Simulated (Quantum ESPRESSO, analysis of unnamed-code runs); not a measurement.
**Vibrations at B_Si-H in Si (Fd-3m) from displaced atoms (Quantum ESPRESSO)**

Aim: the highest vibrational modes at B_Si-H in Si (Fd-3m), charge 0, from forces under small displacements. Model: a cell of 64 host atoms with 1 B put on a site of the host and 1 H added.

Main program and level: Quantum ESPRESSO 7.5; Quantum ESPRESSO plane-wave DFT, LDA, GBRV 1.5 LDA potentials; relaxation and finite-displacement force constants of a defect supercell.

## Step 1: Starting point

The cell holds 65 atoms: 63 Si, 1 B and 1 H. Its edges and angles: a = 10.801 Å, b = 10.801 Å, c = 10.801 Å, α = 90.0°, β = 90.0°, γ = 90.0°. It derives from Si. Nearest the centre at fractional (0.438, 0.438, 0.562): H65 at 0.02 Å, B57 at 1.18 Å, Si16 at 1.18 Å, Si61 at 2.93 Å, Si12 at 2.94 Å, Si27 at 2.95 Å, Si42 at 2.95 Å, Si38 at 2.95 Å.

The host's cell was relaxed beforehand at this level; the supercell's shortest repeat is 10.8 Å, and it is sampled at the zone centre.

## Step 2: Relaxation

Harmonic modes want a structure without forces; the start is slightly displaced and has no symmetry.

The input, pw.in:

```
&CONTROL
  calculation = 'relax'
  prefix = 'pwscf'
  outdir = './tmp'
  pseudo_dir = './pseudo'
  tprnfor = .true.
  disk_io = 'low'
  nstep = 90
  forc_conv_thr = 0.00047
  etot_conv_thr = 0.0001
/
&SYSTEM
  ibrav = 0
  nat = 65
  ntyp = 3
  ecutwfc = 45
  ecutrho = 360
  nbnd = 136
  occupations = 'smearing'
  smearing = 'fd'
  degauss = 0.00073499
  nosym = .true.
/
&ELECTRONS
  conv_thr = 6d-08
  electron_maxstep = 100
  mixing_beta = 0.5
/
&IONS
  ion_dynamics = 'bfgs'
/
ATOMIC_SPECIES
Si    28.0850 si_lda_v1.uspp.F.UPF
B     10.8100 b_lda_v1.4.uspp.F.UPF
H      1.0080 h_lda_v1.4.uspp.F.UPF
CELL_PARAMETERS angstrom
  10.8007774905    0.0000000000    0.0000000000
   0.0000000000   10.8007774905    0.0000000000
   0.0000000000    0.0000000000   10.8007774905
ATOMIC_POSITIONS crystal
Si     0.0000017084    0.0004148945   -0.0003807196
Si    -0.0012368441    0.2493685583    0.2486228123
Si     0.2500835268    0.0018612761    0.2493164290
Si     0.2491382913    0.2506802872    0.0004956407
Si     0.1251463981    0.1237077763    0.1249593754
Si     0.1259656294    0.3731331697    0.3743644683
Si     0.3723596029    0.1232091043    0.3724422188
Si     0.3746735080    0.3732397844    0.1253767289
Si     0.0002176942   -0.0002596076    0.4965047520
Si    -0.0007481307    0.2499326424    0.7501573623
Si     0.2478749644   -0.0006634985    0.7486410436
Si     0.2488766958    0.2514733642    0.4988785048
Si     0.1249548342    0.1262282308    0.6241895022
Si     0.1248448696    0.3751534114    0.8750885794
Si     0.3732986561    0.1251057427    0.8768871189
Si     0.3728513426    0.3761935011    0.6251657575
Si    -0.0008908670    0.5027781563    0.0010586178
Si    -0.0016655591    0.7501034873    0.2508009001
Si     0.2497378215    0.5009484182    0.2499076215
Si     0.2509266660    0.7519978042   -0.0009383522
Si     0.1252821166    0.6243565636    0.1251767490
Si     0.1233512374    0.8741954724    0.3747275252
Si     0.3762481933    0.6265904716    0.3731618993
Si     0.3738964095    0.8758984123    0.1222329495
Si    -0.0006432452    0.4998648890    0.5017457285
Si     0.0009574365    0.7495455696    0.7494881259
Si     0.2496525314    0.5021158607    0.7494055637
Si     0.2495782520    0.7504896718    0.4998322753
Si     0.1247260139    0.6234527959    0.6249839991
Si     0.1243839593    0.8766195053    0.8759070021
Si     0.3749664696    0.6259282402    0.8745279929
Si     0.3764611814    0.8749925012    0.6258101949
Si     0.4982072218    0.0004814654   -0.0023445592
Si     0.4971733577    0.2495771459    0.2487501905
Si     0.7502278347    0.0031174931    0.2488449121
Si     0.7491334741    0.2502852627    0.0006846914
Si     0.6247550092    0.1247140062    0.1259755728
Si     0.6257220420    0.3735644425    0.3748900339
Si     0.8750490060    0.1235355435    0.3753608617
Si     0.8738084796    0.3763499955    0.1252676834
Si     0.5001240279   -0.0008208136    0.4998352760
Si     0.4972255521    0.2484287139    0.7505039079
Si     0.7470438697    0.0011757605    0.7475750406
Si     0.7510509500    0.2488257831    0.5010818542
Si     0.6251818636    0.1228656607    0.6267348039
Si     0.6270022269    0.3749086109    0.8746195881
Si     0.8747779785    0.1236457193    0.8765257051
Si     0.8742460377    0.3749289073    0.6238982788
Si     0.4991305166    0.4982255095    0.0017458039
Si     0.4997860049    0.7513414612    0.2500185051
Si     0.7490356201    0.4995463031    0.2492219573
Si     0.7500110535    0.7494788336   -0.0004165280
Si     0.6230854508    0.6238794613    0.1272971368
Si     0.6240677988    0.8735360862    0.3754684751
Si     0.8769544040    0.6229806672    0.3747104072
Si     0.8741222124    0.8725543157    0.1260206581
B      0.4999674413    0.5000992176    0.4989551982
Si     0.5006315992    0.7492510298    0.7498015376
Si     0.7484608597    0.4983110900    0.7518547718
Si     0.7492957386    0.7504050824    0.4999530722
Si     0.6243873424    0.6242945494    0.6258750517
Si     0.6245807696    0.8747896767    0.8750308611
Si     0.8766339217    0.6259450861    0.8755313510
Si     0.8742173183    0.8730807372    0.6263186966
H      0.4388421911    0.4373045857    0.5632525623
K_POINTS gamma
```

Started as:

```sh
OMP_NUM_THREADS=1 mpirun -n 4 pw.x -in pw.in > pw.out
```

The program printed:

```text
[shortened: banners, details of potentials and solvers, and blank lines are left out]
     gamma-point specific algorithms are used
     bravais-lattice index     =            0
     lattice parameter (alat)  =      20.4105  a.u.
     unit-cell volume          =    8502.7940 (a.u.)^3
     number of atoms/cell      =           65
     number of atomic types    =            3
     number of electrons       =       256.00
     number of Kohn-Sham states=          136
     kinetic-energy cutoff     =      45.0000  Ry
     charge density cutoff     =     360.0000  Ry
     scf convergence threshold =      6.0E-08
     mixing beta               =       0.5000
     number of iterations used =            8  plain     mixing
     energy convergence thresh.=      1.0E-04
     force convergence thresh. =      4.7E-04
     Exchange-correlation=  SLA  PZ   NOGX NOGC
                           (   1   1   0   0   0   0   0)
     nstep                     =           90
     crystal axes: (cart. coord. in units of alat)
               a(1) = (   1.000000   0.000000   0.000000 )
               a(2) = (   0.000000   1.000000   0.000000 )
               a(3) = (   0.000000   0.000000   1.000000 )
     PseudoPot. # 1 for Si read from file:
     si_lda_v1.uspp.F.UPF
     Pseudo is Ultrasoft + core correction, Zval =  4.0
[...]
PseudoPot. # 2 for B  read from file:
     b_lda_v1.4.uspp.F.UPF
     Pseudo is Ultrasoft + core correction, Zval =  3.0
     PseudoPot. # 3 for H  read from file:
     h_lda_v1.4.uspp.F.UPF
     Pseudo is Ultrasoft, Zval =  1.0
     atomic species   valence    mass     pseudopotential
     Si                4.00    28.08500     Si( 1.00)
     B                 3.00    10.81000     B ( 1.00)
     H                 1.00     1.00800     H ( 1.00)
     No symmetry found
     site n.     atom                  positions (alat units)
         1        Si     tau(   1) = (   0.0000017   0.0004149  -0.0003807  )
         2        Si     tau(   2) = (  -0.0012368   0.2493686   0.2486228  )
         3        Si     tau(   3) = (   0.2500835   0.0018613   0.2493164  )
         4        Si     tau(   4) = (   0.2491383   0.2506803   0.0004956  )
[...]
number of k points=     1  Fermi-Dirac smearing, width (Ry)=  0.0007
                       cart. coord. in units 2pi/alat
        k(    1) = (   0.0000000   0.0000000   0.0000000), wk =   2.0000000
     Dense  grid:   490422 G-vectors     FFT dimensions: ( 125, 125, 125)
     Smooth grid:   173486 G-vectors     FFT dimensions: (  90,  90,  90)
     starting charge     255.9618, renormalised to     256.0000
     Self-consistent Calculation
     iteration #  1     ecut=    45.00 Ry     beta= 0.50
     total energy              =    -613.34606018 Ry
     estimated scf accuracy    <       2.31624817 Ry
     iteration #  2     ecut=    45.00 Ry     beta= 0.50
     total energy              =    -613.32611907 Ry
     estimated scf accuracy    <       0.42565976 Ry
     iteration #  3     ecut=    45.00 Ry     beta= 0.50
     total energy              =    -613.34279661 Ry
     estimated scf accuracy    <       0.19203805 Ry
[...]
estimated scf accuracy    <       0.00000676 Ry
     iteration # 10     ecut=    45.00 Ry     beta= 0.50
     total energy              =    -613.38301675 Ry
     estimated scf accuracy    <       0.00000177 Ry
[... 154 further cycles ...]
     iteration #  6     ecut=    45.00 Ry     beta= 0.50
     total energy              =    -613.62664094 Ry
     estimated scf accuracy    <          3.4E-09 Ry
     iteration #  7     ecut=    45.00 Ry     beta= 0.50
     End of self-consistent calculation
          k = 0.0000 0.0000 0.0000 ( 21694 PWs)   bands (ev):
    -5.9247  -4.9572  -4.8388  -4.8060  -4.8059  -4.7824  -4.7821  -4.0609
    -3.8959  -3.8688  -3.8686  -3.8373  -3.8198  -3.8194  -3.8123  -3.8121
    -3.7985  -3.7739  -3.7737  -3.5638  -3.5114  -3.5033  -3.5030  -1.9449
    -1.7891  -1.7227  -1.7220  -1.6832  -1.6831  -1.6364  -1.5632  -1.5464
[...]
the Fermi energy is     6.3091 ev
!    total energy              =    -613.62664094 Ry
     estimated scf accuracy    <          5.1E-10 Ry
     smearing contrib. (-TS)   =      -0.00000004 Ry
     internal energy E=F+TS    =    -613.62664090 Ry
     The total energy is F=E-TS. E is the sum of the following terms:
     one-electron contribution =     162.52049314 Ry
     hartree contribution      =      36.97261164 Ry
     xc contribution           =    -275.94210712 Ry
     ewald contribution        =    -537.17763856 Ry
     convergence has been achieved in   7 iterations
     Forces acting on atoms (cartesian axes, Ry/au):
     atom    1 type  1   force =     0.00006589    0.00034934   -0.00029752
     atom    2 type  1   force =     0.00021710   -0.00010490   -0.00005640
     atom    3 type  1   force =     0.00002301    0.00030669    0.00007447
     atom    4 type  1   force =     0.00004211    0.00024337    0.00026818
[...]
Total force =     0.003007     Total SCF correction =     0.000037
     Energy error            =      1.9E-05 Ry
     Gradient error          =      5.8E-04 Ry/Bohr
     number of scf cycles    =  19
     number of bfgs steps    =  18
     energy             old  =    -613.6266214519 Ry
     energy             new  =    -613.6266409385 Ry
     CASE: energy            _new < energy            _old
     new trust radius        =       0.0033103107 bohr
     new conv_thr            =       0.0000000006 Ry
ATOMIC_POSITIONS (crystal)
Si              -0.0007414814       -0.0005619803        0.0003124229
Si              -0.0003388381        0.2504791192        0.2502445958
Si               0.2501156740        0.0002298398        0.2502261187
Si               0.2492332319        0.2495590077        0.0010430975
[...]
Self-consistent Calculation
     iteration #  1     ecut=    45.00 Ry     beta= 0.50
     total energy              =    -613.62665338 Ry
     estimated scf accuracy    <       0.00000519 Ry
     iteration #  2     ecut=    45.00 Ry     beta= 0.50
     total energy              =    -613.62665383 Ry
     estimated scf accuracy    <       0.00000234 Ry
     iteration #  3     ecut=    45.00 Ry     beta= 0.50
     total energy              =    -613.62665432 Ry
     estimated scf accuracy    <       0.00000042 Ry
[...]
estimated scf accuracy    <       0.00000002 Ry
     iteration #  6     ecut=    45.00 Ry     beta= 0.50
     total energy              =    -613.62665435 Ry
     estimated scf accuracy    <          9.0E-10 Ry
     iteration #  7     ecut=    45.00 Ry     beta= 0.50
     total energy              =    -613.62665435 Ry
     estimated scf accuracy    <          7.5E-10 Ry
     iteration #  8     ecut=    45.00 Ry     beta= 0.50
     End of self-consistent calculation
          k = 0.0000 0.0000 0.0000 ( 21694 PWs)   bands (ev):
    -5.9246  -4.9565  -4.8402  -4.8052  -4.8051  -4.7826  -4.7823  -4.0600
    -3.8974  -3.8683  -3.8681  -3.8376  -3.8188  -3.8187  -3.8125  -3.8124
    -3.7979  -3.7745  -3.7744  -3.5637  -3.5113  -3.5032  -3.5029  -1.9423
    -1.7899  -1.7231  -1.7223  -1.6833  -1.6831  -1.6371  -1.5633  -1.5461
[...]
the Fermi energy is     6.3085 ev
!    total energy              =    -613.62665435 Ry
     estimated scf accuracy    <          1.6E-10 Ry
     smearing contrib. (-TS)   =      -0.00000004 Ry
     internal energy E=F+TS    =    -613.62665431 Ry
     The total energy is F=E-TS. E is the sum of the following terms:
     one-electron contribution =     162.51883080 Ry
     hartree contribution      =      36.97336864 Ry
     xc contribution           =    -275.94179918 Ry
     ewald contribution        =    -537.17705457 Ry
     convergence has been achieved in   8 iterations
     Forces acting on atoms (cartesian axes, Ry/au):
     atom    1 type  1   force =    -0.00001990    0.00013926   -0.00016291
     atom    2 type  1   force =     0.00016915   -0.00003472    0.00010611
     atom    3 type  1   force =     0.00009522    0.00024340    0.00016640
     atom    4 type  1   force =     0.00011903    0.00026957    0.00013686
[...]
Total force =     0.002413     Total SCF correction =     0.000025
     Energy error            =      1.3E-05 Ry
     Gradient error          =      4.3E-04 Ry/Bohr
     bfgs converged in  20 scf cycles and  19 bfgs steps
     (criteria: energy <  1.0E-04 Ry, force <  4.7E-04 Ry/Bohr)
     End of BFGS Geometry Optimization
     Final energy             =    -613.6266543512 Ry
Begin final coordinates
ATOMIC_POSITIONS (crystal)
Si              -0.0007414814       -0.0005619803        0.0003124229
Si              -0.0003388381        0.2504791192        0.2502445958
Si               0.2501156740        0.0002298398        0.2502261187
Si               0.2492332319        0.2495590077        0.0010430975
[...]
End final coordinates
   JOB DONE.
```

Elapsed: 18 min, on 4 MPI ranks of Arm Neoverse V1, shared host; peak memory 3.5 GiB.

Relaxation path:

| step | energy less that of the first step (eV) |
| --- | --- |
| 0 | 0.0000 |
| 1 | -1.9593 |
| 2 | -2.8977 |
| 3 | -3.0666 |
| 4 | -3.1940 |
| 5 | -3.2512 |
| 6 | -3.2749 |
| 7 | -3.2911 |
| 8 | -3.2968 |
| 9 | -3.3023 |
| 10 | -3.3049 |
| 11 | -3.3069 |
| 12 | -3.3088 |
| 13 | -3.3108 |
| 14 | -3.3124 |
| 15 | -3.3134 |
| 16 | -3.3140 |
| 17 | -3.3144 |
| 18 | -3.3147 |
| 19 | -3.3148 |

The atoms that moved most (Å):

| atom | dx | dy | dz | length |
| --- | --- | --- | --- | --- |
| B57 | 0.173 | 0.175 | -0.166 | 0.297 |
| Si16 | -0.154 | -0.186 | 0.169 | 0.295 |
| Si38 | -0.103 | 0.179 | 0.090 | 0.225 |
| Si23 | 0.142 | -0.113 | 0.113 | 0.214 |
| Si61 | -0.088 | -0.082 | -0.176 | 0.213 |
| H65 | 0.095 | 0.078 | -0.076 | 0.144 |
| Si44 | -0.060 | 0.071 | -0.033 | 0.099 |
| Si34 | 0.047 | 0.062 | 0.056 | 0.096 |

From the first step to the last the energy fell by 3.315 eV, and the largest move was 0.30 Å (B57 and 1 other atom alike).

## Step 3: Displaced atoms

Forces at +u and −u give one row of force constants by a central difference; the threshold is tighter, since small differences of forces are read.

6 atoms, those nearest to the centre (Si16, Si23, Si38, B57, Si61 and H65) are moved by ±0.015 Å along x, y and z, one at a time: 36 runs. The first:

The input, pw.in:

```
&CONTROL
  calculation = 'scf'
  prefix = 'pwscf'
  outdir = './tmp'
  pseudo_dir = './pseudo'
  tprnfor = .true.
  disk_io = 'low'
/
&SYSTEM
  ibrav = 0
  nat = 65
  ntyp = 3
  ecutwfc = 45
  ecutrho = 360
  nbnd = 136
  occupations = 'smearing'
  smearing = 'fd'
  degauss = 0.00073499
  nosym = .true.
/
&ELECTRONS
  conv_thr = 1d-09
  electron_maxstep = 100
  mixing_beta = 0.5
  startingpot = 'file'
  startingwfc = 'file'
/
ATOMIC_SPECIES
Si    28.0850 si_lda_v1.uspp.F.UPF
B     10.8100 b_lda_v1.4.uspp.F.UPF
H      1.0080 h_lda_v1.4.uspp.F.UPF
CELL_PARAMETERS angstrom
  10.8007774905    0.0000000000    0.0000000000
   0.0000000000   10.8007774905    0.0000000000
   0.0000000000    0.0000000000   10.8007774905
ATOMIC_POSITIONS crystal
Si    -0.0007414814   -0.0005619803    0.0003124229
Si    -0.0003388381    0.2504791192    0.2502445958
[... 13 atom lines left out ...]
Si     0.3599644836    0.3589880161    0.6408035462
[... 6 atom lines left out ...]
Si     0.3894329487    0.6161548123    0.3836438123
[... 14 atom lines left out ...]
Si     0.6161664504    0.3901174134    0.3832589734
[... 18 atom lines left out ...]
B      0.5160171170    0.5162770724    0.4835563303
[... 3 atom lines left out ...]
Si     0.6162092935    0.6166739285    0.6096035528
[... 3 atom lines left out ...]
H      0.4476323277    0.4444846756    0.5562419969
K_POINTS gamma
```

The program printed:

```text
[shortened: banners, details of potentials and solvers, and blank lines are left out]
[banner, memory and clock lines left out]
     gamma-point specific algorithms are used
     bravais-lattice index     =            0
     lattice parameter (alat)  =      20.4105  a.u.
     unit-cell volume          =    8502.7940 (a.u.)^3
     number of atoms/cell      =           65
     number of atomic types    =            3
     number of electrons       =       256.00
     number of Kohn-Sham states=          136
     kinetic-energy cutoff     =      45.0000  Ry
     charge density cutoff     =     360.0000  Ry
     scf convergence threshold =      1.0E-09
     mixing beta               =       0.5000
     number of iterations used =            8  plain     mixing
     Exchange-correlation=  SLA  PZ   NOGX NOGC
                           (   1   1   0   0   0   0   0)
     crystal axes: (cart. coord. in units of alat)
               a(1) = (   1.000000   0.000000   0.000000 )
[...]
The initial density is read from file :
     ./tmp/pwscf.save/charge-density
     Self-consistent Calculation
     iteration #  1     ecut=    45.00 Ry     beta= 0.50
     total energy              =    -613.62545062 Ry
     estimated scf accuracy    <       0.00302470 Ry
     iteration #  2     ecut=    45.00 Ry     beta= 0.50
[...]
total energy              =    -613.62654335 Ry
     estimated scf accuracy    <          3.1E-09 Ry
     iteration # 11     ecut=    45.00 Ry     beta= 0.50
[...]
k = 0.0000 0.0000 0.0000 ( 21694 PWs)   bands (ev):
    -5.9250  -4.9602  -4.8412  -4.8053  -4.8041  -4.7824  -4.7823  -4.0674
[...]
the Fermi energy is     6.3115 ev
!    total energy              =    -613.62654335 Ry
     estimated scf accuracy    <          5.0E-10 Ry
[...]
convergence has been achieved in  11 iterations
     Forces acting on atoms (cartesian axes, Ry/au):
     atom    1 type  1   force =    -0.00004795    0.00018193   -0.00020578
[...]
Total force =     0.009795     Total SCF correction =     0.000046
```

It took 61 s on 4 MPI ranks; peak memory 2.7 GiB; 4 min of CPU time.

Force on H65 when it is itself moved (eV/Å):

| move | Fx | Fy | Fz |
| --- | --- | --- | --- |
| −x | 0.0771 | 0.0735 | -0.0727 |
| +x | -0.0653 | -0.0669 | 0.0682 |
| −y | 0.0755 | 0.0764 | -0.0736 |
| +y | -0.0649 | -0.0695 | 0.0697 |
| −z | -0.0652 | -0.0687 | 0.0712 |
| +z | 0.0757 | 0.0746 | -0.0759 |

The 36 runs took 35 min together.

## Step 4: The modes

The force constants among the moved atoms are symmetrised, corrected on the diagonal by the sum over all atoms, weighted by the masses and diagonalised.

Frequencies (cm⁻¹): 133, 144, 231, 261, 262, 337, 347, 355, 356, 364, 365, 377, 378, 382, 541, 664, 666, 1980.

The highest, neighbours within 1.3 cm⁻¹ together:

| mode (cm⁻¹) | modes | mostly on | share |
| --- | --- | --- | --- |
| 1980 | 1 | H65 | 0.98 |
| 666 | 1 | B57 | 0.81 |
| 664 | 1 | B57 | 0.80 |
| 541 | 1 | B57 | 0.78 |
| 382 | 1 | 4 Si atoms | 0.99 |
| 378 | 2 | Si16 | 0.83 |
| 365 | 2 | 4 Si atoms | 0.99 |
| 356 | 2 | 4 Si atoms | 0.95 |

With one mass changed (modes that lie mostly on that atom and can be followed):

| atom | new mass (u) | mode (cm⁻¹) | with the new mass (cm⁻¹) | old over new |
| --- | --- | --- | --- | --- |
| H65 | 2.014 | 1980 | 1414 | 1.400 |
| H65 | 2.014 | 144 | 106 | 1.362 |
| H65 | 2.014 | 133 | 97 | 1.371 |

## Step 5: Results

```yaml
atoms_displaced: 6
highest_modes: 1980, 666, 664, 541 cm⁻¹
highest_mode_lies_on: H65, share 0.98
```

**Reading.** The highest mode lies at 1980 cm⁻¹, with a share of 0.98 on H65. In the relaxed cell the nearest neighbours of H65 are B57 at 1.33 Å, Si16 at 1.62 Å and Si61 at 2.67 Å. A mass of 2.01 u on H65 moves the 1980 cm⁻¹ mode to 1414 cm⁻¹, a ratio of 1.400 against 1.414 for the atom alone on a fixed wall. The host's spectrum isn't part of this session; modes inside it are discrete here only because the other atoms are held. The runs told in this session's steps took 53 min of wall time together, on 4 MPI ranks. Limits: harmonic modes at zero temperature, one cell at the zone centre, and LDA's own bond lengths, which move frequencies by a few per cent; hydrogen in a bridge or a short hydrogen bond is strongly anharmonic, and modes on the outer displaced atoms depend on the cut.

[Logs are printed without paths, hosts, clocks, repeated set-up lines and the standing remarks that a program may print on its own settings, such as how far it seeks lower states.]

[Hosts, paths, dates, database ids (printed as entryN), source tags and the programs' standing remarks are cut or masked in the printed files.]
